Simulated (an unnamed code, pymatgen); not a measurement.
## RhCl4: diffraction from a script

Aim: the powder lines of RhCl4, from the structure by a short script. A made-up structure: cell and coordinates come from a r2SCAN relaxation of a made-up starting structure.

Library: pymatgen 2026.9.24; kinematic powder X-ray diffraction, neutral independent atoms without anomalous dispersion, Lorentz-polarisation factor of an unpolarised beam without monochromator.

## Run 1: Mo Kα1 X-rays, λ = 0.7093 Å

Contents of sample.cif:

```cif
data_sample
_cell_length_a 7.97493
_cell_length_b 8.83527
_cell_length_c 3.39944
_cell_angle_alpha 90.0000
_cell_angle_beta 90.0000
_cell_angle_gamma 90.0000
_space_group_name_H-M_alt 'Cmmm'
_space_group_IT_number 65
loop_
_space_group_symop_operation_xyz
  'x,y,z'
  '-x,-y,-z'
  '-x,-y,z'
  'x,y,-z'
  'x,-y,-z'
  '-x,y,z'
  '-x,y,-z'
  'x,-y,z'
  'x+1/2,y+1/2,z'
  '-x+1/2,-y+1/2,-z'
  '-x+1/2,-y+1/2,z'
  'x+1/2,y+1/2,-z'
  'x+1/2,-y+1/2,-z'
  '-x+1/2,y+1/2,z'
  '-x+1/2,y+1/2,-z'
  'x+1/2,-y+1/2,z'
loop_
_atom_site_label
_atom_site_type_symbol
_atom_site_fract_x
_atom_site_fract_y
_atom_site_fract_z
_atom_site_occupancy
  Rh1 Rh 0.000000 0.000000 0.000000 1
  Cl1 Cl 0.71470 0.000000 0.000000 1
  Cl2 Cl 0.500000 0.31669 0.500000 1
```

Contents of run.py:

```python
from pymatgen.analysis.diffraction.xrd import XRDCalculator
from pymatgen.io.cif import CifParser

s = CifParser("sample.cif", occupancy_tolerance=1.01).parse_structures(primitive=False)[0]
print(s.composition.formula, "|", len(s), "sites | density %.3f g/cm^3" % s.density)
calc = XRDCalculator(wavelength="MoKa1")
pat = calc.get_pattern(s, two_theta_range=(1, 30))
rows = sorted(zip(pat.y, pat.x, pat.d_hkls, pat.hkls), key=lambda r: -r[0])[:25]
print("the strongest lines\n     I   2theta       d  hkl")
for i, tt, d, hkls in rows:
    print("%6.1f %8.3f %7.4f  " % (i, tt, d) + " ".join("(" + " ".join(map(str, h["hkl"])) + ")x%d" % h["multiplicity"] for h in hkls))
```

```console
$ python run.py
```

```text
Rh2 Cl8 | 10 sites | density 3.393 g/cm^3
the strongest lines
     I   2theta       d  hkl
 100.0    6.869  5.9200  (1 1 0)x4
  52.8   15.129  2.6941  (0 2 1)x4
  30.5    9.209  4.4176  (0 2 0)x2
  28.5   16.017  2.5456  (3 1 0)x4
  27.3   19.043  2.1440  (1 3 1)x8
  25.4   23.988  1.7066  (3 3 1)x8
  17.8   10.205  3.9875  (2 0 0)x2
  17.5   25.570  1.6026  (4 2 1)x8
  14.0   20.047  2.0376  (3 1 1)x8
  11.9   22.078  1.8522  (0 4 1)x4
  10.7   20.493  1.9937  (4 0 0)x2
  10.5   11.977  3.3994  (0 0 1)x2
  10.1   18.283  2.2323  (2 2 1)x8
   9.6   29.060  1.4136  (3 1 2)x8
   9.5   13.819  2.9480  (1 1 1)x8
   8.5   18.479  2.2088  (0 4 0)x2
   8.1   24.087  1.6997  (0 0 2)x2
   7.5   27.891  1.4716  (3 5 0)x4
   7.1   25.075  1.6337  (1 1 2)x8
   6.6   23.726  1.7252  (1 5 0)x4
   4.6   27.872  1.4725  (0 6 0)x2
   3.8   25.837  1.5864  (0 2 2)x4
   3.7   22.508  1.8172  (4 2 0)x4
   3.7   27.729  1.4800  (4 4 0)x4
   3.1   20.707  1.9733  (3 3 0)x4
```

Time and hardware: 1.1 s on 4 threads of Arm Neoverse V2 (shared host), peak memory 0.18 GiB.

25 lines are printed; the strongest is 110 at 6.87° (d = 5.920 Å).

## Run 2

File run.py:

```python
from pymatgen.analysis.diffraction.xrd import XRDCalculator
from pymatgen.core import Structure

s = Structure.from_file("sample.cif")
print(s.composition.formula, "|", len(s), "sites | density %.3f g/cm^3" % s.density)
calc = XRDCalculator(wavelength="CuKa", debye_waller_factors={"Rh": 0.0037, "Cl": 0.0046})
pat = calc.get_pattern(s, two_theta_range=(10, 75))
print("2theta      d       I   hkl x multiplicity")
for tt, d, i, hkls in zip(pat.x, pat.d_hkls, pat.y, pat.hkls):
    if i >= 1:
        print("%7.3f %7.4f %7.2f  " % (tt, d, i) + " ".join("(" + " ".join(map(str, h["hkl"])) + ")x%d" % h["multiplicity"] for h in hkls))
```

```console
$ python run.py
```

```text
Rh2 Cl8 | 10 sites | density 3.393 g/cm^3
2theta      d       I   hkl x multiplicity
 14.965  5.9200  100.00  (1 1 0)x4
 20.100  4.4176   29.99  (0 2 0)x2
 22.295  3.9875   17.36  (2 0 0)x2
 26.215  3.3994   10.11  (0 0 1)x2
 30.319  2.9480    8.92  (1 1 1)x8
 33.255  2.6941   49.04  (0 2 1)x4
 35.257  2.5456   26.15  (3 1 0)x4
 40.405  2.2323    8.97  (2 2 1)x8
 40.855  2.2088    7.60  (0 4 0)x2
 42.148  2.1440   24.06  (1 3 1)x8
 44.462  2.0376   12.21  (3 1 1)x8
 45.495  1.9937    9.23  (4 0 0)x2
 45.992  1.9733    2.66  (3 3 0)x4
 49.193  1.8522   10.08  (0 4 1)x4
 50.204  1.8172    3.15  (4 2 0)x4
 53.084  1.7252    5.47  (1 5 0)x4
 53.265  1.7198    1.64  (4 0 1)x4
 53.708  1.7066   20.91  (3 3 1)x8
 53.944  1.6997    6.65  (0 0 2)x2
 54.637  1.6798    1.31  (2 4 1)x8
 56.313  1.6337    5.78  (1 1 2)x8
 57.506  1.6026   14.09  (4 2 1)x8
 58.152  1.5864    3.04  (0 2 2)x4
 59.082  1.5636    2.25  (2 0 2)x4
 62.784  1.4800    2.89  (4 4 0)x4
 63.139  1.4725    3.60  (0 6 0)x2
 63.184  1.4716    5.88  (3 5 0)x4
 66.100  1.4136    7.44  (3 1 2)x8
 67.847  1.3814    1.16  (2 6 0)x4
 69.238  1.3570    5.14  (4 4 1)x8
 69.575  1.3512    1.51  (0 6 1)x4
 69.619  1.3505    1.74  (3 5 1)x8
 69.822  1.3471    2.85  (0 4 2)x4
 70.902  1.3292    1.22  (6 0 0)x2
 72.970  1.2965    2.25  (5 3 1)x8
 73.169  1.2935    4.13  (4 0 2)x4
 73.541  1.2878    1.31  (3 3 2)x8
```

It took 1.1 s on 4 threads of Arm Neoverse V2, with other jobs on the host, peak memory 0.18 GiB.

What went wrong?

The fault: U values given where B is asked. The program takes B = 8π²U, about 79 times U, so these values damp almost nothing and high-angle lines come out too strong. This output isn't the pattern of the compound under the conditions meant.

**Reading.** The cell of run 1 is orthorhombic, Cmmm. All indices obey h+k=2n, so the lattice is C-centred (C). The space group sets no further condition on zones or rows. Absences alone leave C222, Cmm2, C2mm, Cm2m and Cmmm; intensities must choose among them.

[Logs are printed without paths, hosts, clocks, repeated set-up lines and the standing remarks that a program may print on its own settings, such as how far it seeks lower states.]

[A formula made up here can match a known compound.]
